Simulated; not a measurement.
# Stretching the Pd chain started as a zigzag, part 2 of 2

Does stretching change the magnetism or the channel count of the Pd chain started as a zigzag?

DFT PBE, plane waves, PAW; relaxation of a chain's period (the session's first sound run).

So far, conductance of the lead as this run defines it (G₀): step 4 (At a set period, period over the relaxed period 0.88 …) 6.12; step 8 (period over the relaxed period 0.96, k-mesh 1×1×33) 5.49; step 10 (other starting moments, period over the relaxed period 1 …) 4.87; step 12 (other starting moments, period over the relaxed period 1.04 …) 3.86; step 14 (other starting moments, period over the relaxed period 1.08 …) 3.49. Also absolute moment (μB): step 2 (relaxing the period) 0.705; step 12 0.578; step 14 0.747.

In doubt: warnings of the run leave room for a lower electronic state (steps 7, 19), so energies may not be the lowest and differences between runs may mislead.

## (15) At a strained period, period over the relaxed period 1.13, k-mesh 1×1×28

This step: DFT PBE, plane waves, PAW; relaxation at a fixed period.

The period is set to 1.13 times the relaxed one and the atoms relax within it: the two rows can move towards or away from each other, so bond angles take up part of the strain.

The cell differs from the one that the last finished run ended in (c 2.755 → 2.882 Å).

input.yaml reads:

```yaml
crystal:
  lattice:
    - [9.0, 0.0, 0.0]
    - [0.0, 7.5, 0.0]
    - [0.0, 0.0, 2.882289827]
  atoms:
    - { symbol: Pd, position: [0.371845154, 0.5, 0.0], spin: 0.3 }
    - { symbol: Pd, position: [0.628154846, 0.5, 0.5], spin: 0.3 }
magnetization:
  spin_polarized: true
kpoints:
  mp_grid: { grid: [1, 1, 28] }
scf:
  occupations: { method: fermi_dirac, width: 0.05 }
hamiltonian:
  xc: pbe
relax:
  max_steps: 40
```

Run with:

```console
> dft run input.yaml --threads 4 --pin off --max-ram 8192MiB --backend cpu --events-out ev --progress --plain --runs-dir out
```

Elapsed: 7.7 s, on 4 threads of Arm Neoverse V2, shared host; peak memory 0.48 GiB; 29 s of CPU time.

The relaxation ends 50 meV an atom lower, with a largest force component of 1.4e-4 eV/Å.

## (16) At a set period, period over the relaxed period 1.13, k-mesh 1×1×28

This step: DFT PBE, plane waves, PAW; channels and complex bands of a perfect chain.

The period is set to 1.13 times the relaxed one: the two rows can move towards or away from each other, so bond angles take up part of the strain.

input.yaml, the sections that differ from step 15:

```yaml
crystal:
  lattice:
    - [9.0, 0.0, 0.0]
    - [0.0, 7.5, 0.0]
    - [0.0, 0.0, 2.882289827]
  atoms:
    - { symbol: Pd, position: [0.3831736893, 0.5, 0.0], spin: 0.36 }
    - { symbol: Pd, position: [0.6168263107, 0.5, 0.5], spin: 0.36 }
output:
  transmission:
    e_range: [-2, 2]
    de: 0.035
    kmesh: [1, 1]
    reduced_basis: true
    leads: [[0, 0]]
  stress: true
# magnetization, kpoints, scf, hamiltonian: as in step 15
# relax: removed
```

Elapsed: 45 s, on 4 threads; peak memory 0.69 GiB; 2.6 min of CPU time.

The open channels of the lead by energy, zero at the Fermi level:

```csv
energy (eV),spin up,spin down
-2.000,4,2
-1.895,2,4
-1.790,2,4
-1.685,2,2
-1.615,2,2
-1.510,3,2
-1.405,3,2
-1.300,3,2
-1.195,3,3
-1.090,3,3
-0.985,3,3
-0.915,4,3
-0.810,6,4
-0.705,6,4
-0.600,5,4
-0.495,5,6
-0.390,7,5
-0.285,3,5
-0.215,3,7
-0.110,2,5
-0.005,2,3
0.100,2,3
0.205,1,2
0.310,1,2
0.415,1,2
0.485,1,2
0.590,1,1
0.695,1,1
0.800,1,1
0.905,1,1
1.010,1,1
1.115,2,1
1.185,2,1
1.290,2,2
1.395,2,2
1.500,2,2
1.605,2,2
1.710,2,2
1.815,2,2
1.885,2,2
```

At the computed energy nearest the Fermi level there are 2 spin-up and 3 spin-down channels, and the thermal average gives 2.61 G₀. The change of length costs 0.247 eV a cell and leaves an absolute moment of 0.85 μB a cell.

## (17) At a strained period, period over the relaxed period 1.2, k-mesh 1×1×27

This step: DFT PBE, plane waves, PAW; relaxation at a fixed period.

The period is set to 1.2 times the relaxed one and the atoms relax within it: the two rows can move towards or away from each other, so bond angles take up part of the strain.

The cell differs from the one that the last finished run ended in (c 2.882 → 3.061 Å).

input.yaml, the sections that differ from step 16:

```yaml
crystal:
  lattice:
    - [9.0, 0.0, 0.0]
    - [0.0, 7.5, 0.0]
    - [0.0, 0.0, 3.0608387543]
  atoms:
    - { symbol: Pd, position: [0.371845154, 0.5, 0.0], spin: 0.3 }
    - { symbol: Pd, position: [0.628154846, 0.5, 0.5], spin: 0.3 }
kpoints:
  mp_grid: { grid: [1, 1, 27] }
relax:
  max_steps: 40
# magnetization, scf, hamiltonian: as in step 16
# output: removed
```

Wall time 9 s (4 threads); peak memory 0.51 GiB.

The relaxation ends 100 meV an atom lower, with a largest force component of 0.0063 eV/Å.

## (18) At a set period, period over the relaxed period 1.2, k-mesh 1×1×27

This step: DFT PBE, plane waves, PAW; channels and complex bands of a perfect chain.

The period is set to 1.2 times the relaxed one: the two rows can move towards or away from each other, so bond angles take up part of the strain.

input.yaml, the sections that differ from step 17:

```yaml
crystal:
  lattice:
    - [9.0, 0.0, 0.0]
    - [0.0, 7.5, 0.0]
    - [0.0, 0.0, 3.0608387543]
  atoms:
    - { symbol: Pd, position: [0.3884199099, 0.5, 0.0], spin: 0.18 }
    - { symbol: Pd, position: [0.6115800901, 0.5, 0.5], spin: 0.18 }
output:
  transmission:
    e_range: [-2, 2]
    de: 0.035
    kmesh: [1, 1]
    reduced_basis: true
    leads: [[0, 0]]
  stress: true
# magnetization, kpoints, scf, hamiltonian: as in step 17
# relax: removed
```

The job ended after 45 s (4 threads; peak memory 0.61 GiB; 2.6 min of CPU time).

At the computed energy nearest the Fermi level there are 2 spin-up and 1 spin-down channels, and the thermal average gives 1.73 G₀. The change of length costs 0.436 eV a cell and leaves an absolute moment of 0.43 μB a cell.

## (19) At a strained period, period over the relaxed period 1.3, k-mesh 1×1×25

This step: DFT PBE, plane waves, PAW; relaxation at a fixed period.

The period is set to 1.3 times the relaxed one and the atoms relax within it: the two rows can move towards or away from each other, so bond angles take up part of the strain.

The cell differs from the one that the last finished run ended in (c 3.061 → 3.316 Å).

input.yaml, the sections that differ from step 18:

```yaml
crystal:
  lattice:
    - [9.0, 0.0, 0.0]
    - [0.0, 7.5, 0.0]
    - [0.0, 0.0, 3.3159086505]
  atoms:
    - { symbol: Pd, position: [0.371845154, 0.5, 0.0], spin: 0.3 }
    - { symbol: Pd, position: [0.628154846, 0.5, 0.5], spin: 0.3 }
kpoints:
  mp_grid: { grid: [1, 1, 25] }
relax:
  max_steps: 40
# magnetization, scf, hamiltonian: as in step 18
# output: removed
```

The job ended after 19 s (4 threads; peak memory 0.52 GiB).

The relaxation ends 184 meV an atom lower, with a largest force component of 5.3e-4 eV/Å.

## (20) Side by side

Times are for 4 threads of Arm Neoverse V2, shared host. Results by setting:

```csv
no.,period over the relaxed period,k-mesh,total moment (μB),absolute moment (μB),time,memory (GiB)
1,0.88,1×1×36,0,0,7.4 s,0.45
2,0.92,1×1×35,0,0,7.3 s,0.46
3,0.96,1×1×33,0,0,9.2 s,0.47
4,1,1×1×32,0.3429,0.3440,7.1 s,0.47
5,1.04,1×1×31,0.5723,0.5780,9.5 s,0.47
6,1.08,1×1×30,0.7301,0.7465,7.2 s,0.48
7,1.13,1×1×28,0.8214,0.8493,7.7 s,0.48
8,1.2,1×1×27,0.4168,0.4326,9 s,0.51
9,1.3,1×1×25,0,0,19 s,0.52
```

## (21) The chain at a fixed length, period over the relaxed period 1.3, k-mesh 1×1×25

This step: DFT PBE, plane waves, PAW; channels and complex bands of a perfect chain.

The period is set to 1.3 times the relaxed one: the two rows can move towards or away from each other, so bond angles take up part of the strain.

input.yaml, the sections that differ from step 19:

```yaml
crystal:
  lattice:
    - [9.0, 0.0, 0.0]
    - [0.0, 7.5, 0.0]
    - [0.0, 0.0, 3.3159086505]
  atoms:
    - { symbol: Pd, position: [0.3945654432, 0.5, 0.0], spin: 0.6 }
    - { symbol: Pd, position: [0.6054345568, 0.5, 0.5], spin: 0.6 }
output:
  transmission:
    e_range: [-2, 2]
    de: 0.035
    kmesh: [1, 1]
    reduced_basis: true
    leads: [[0, 0]]
  stress: true
# magnetization, kpoints, scf, hamiltonian: as in step 19
# relax: removed
```

Run time: 2.4 min. Hardware: 4 threads; peak memory 0.67 GiB.

At the computed energy nearest the Fermi level there are 2 spin-up and 0 spin-down channels, and the thermal average gives 1.57 G₀. The change of length costs 0.690 eV a cell and leaves an absolute moment of 0.12 μB a cell.

For the conductance of the lead as this run defines it, step 4 gave 6.12 G₀; this run, with period over the relaxed period 1.3 and k-mesh 1×1×25, gives 1.57 G₀ (-74 %).

## (22) Comparing the runs

Times are for 4 threads of Arm Neoverse V2, shared host. Results by setting:

```csv
no.,period over the relaxed period,conductance of the lead as this run defines it (G₀),absolute moment (μB),energy at zero smearing less the lowest (eV),time,memory (GiB)
1,0.88,6.116,0,0.7680,66 s,0.67
2,0.92,5.976,0,0.2767,52 s,0.65
3,0.96,5.492,0.2281,0.05107,60 s,0.73
4,1,4.873,0.3444,0,58 s,0.71
5,1.04,3.857,0.5779,0.03917,59 s,0.71
6,1.08,3.485,0.7466,0.1236,58 s,0.7
7,1.13,2.611,0.8492,0.2474,45 s,0.69
8,1.2,1.725,0.4323,0.4360,45 s,0.61
9,1.3,1.572,0.1180,0.6898,2.4 min,0.67
```

## (23) A repeat with changed settings

This step: DFT PBE, plane waves, PAW; channels and complex bands of a perfect chain; changed: basis.ecutwfc = "50 eV", scf.max_iter = 80.

The input of the run at the relaxed period is made doubtful on purpose.

input.yaml, the sections that differ from step 21:

```yaml
crystal:
  lattice:
    - [9.0, 0.0, 0.0]
    - [0.0, 7.5, 0.0]
    - [0.0, 0.0, 2.5506989619]
  atoms:
    - { symbol: Pd, position: [0.371988491, 0.5, 0.0], spin: 0.15 }
    - { symbol: Pd, position: [0.628011509, 0.5, 0.5], spin: 0.15 }
kpoints:
  mp_grid: { grid: [1, 1, 32] }
scf:
  occupations: { method: fermi_dirac, width: 0.05 }
  max_iter: 80
basis:
  ecutwfc: "50 eV"
# magnetization, hamiltonian, output: as in step 21
```

The job ended after 16 s (4 threads; peak memory 0.33 GiB).

Residual by cycle:

cycle, log10 residual and a bar from the least value:
```
        1        3.3 ##############################
        2        2.9 #############################
        3        1.8 ##########################
        5        0.6 #######################
        6        0.0 #####################
        7       -0.3 ####################
        8       -0.4 ####################
        9       -0.9 ##################
       10       -3.2 ############
       12       -5.5 ######
       13       -6.7 ###
       14       -7.8
```

The run finished. A setting was moved off its sound value on purpose, so it serves as a test and not as the result.

The fault put into the input: a cutoff far too low (basis.ecutwfc = "50 eV").

## (24) Summary of results

```json
{
  "relaxed cell length": "2.551 Å",
  "conductance at period × 0.88": "6.12 G₀",
  "conductance at period × 1.0": "4.87 G₀",
  "conductance at period × 1.13": "2.61 G₀",
  "conductance at period × 1.3": "1.57 G₀",
  "absolute moment at period × 0.88": "0 μB",
  "absolute moment at period × 1.0": "0.344 μB",
  "absolute moment at period × 1.3": "0.118 μB"
}
```

**Reading.** In these runs no moment survives at the shortest period, and one is present from a factor of 0.96 on. The conductance goes from 6.12 G₀ at the shortest period to 1.57 G₀ at the longest, while the magnetic state changes too. The relaxation ended on 0.71 μB and the later run at its final period on 0.34 μB; the two differ in mesh and start, so the moment is sensitive to these here. At the relaxed period it forms two rows 2.31 Å apart, with 2.64 Å between atoms of unlike rows and 2.55 Å along a row: a strip of triangles. Transport is coherent and elastic here: the atoms are frozen, so scattering by vibrations plays no part. No search over magnetic orders was made; another may lie lower. One term of the program's error estimate for a conductance, of a junction or of the perfect wire, reaches 18 % in this session.

[Logs are printed without paths, hosts, clocks, repeated set-up lines and the standing remarks that a program may print on its own settings, such as how far it seeks lower states.]

[Hosts, paths, dates, database ids (printed as entryN), source tags and the programs' standing remarks are cut or masked in the printed files.]
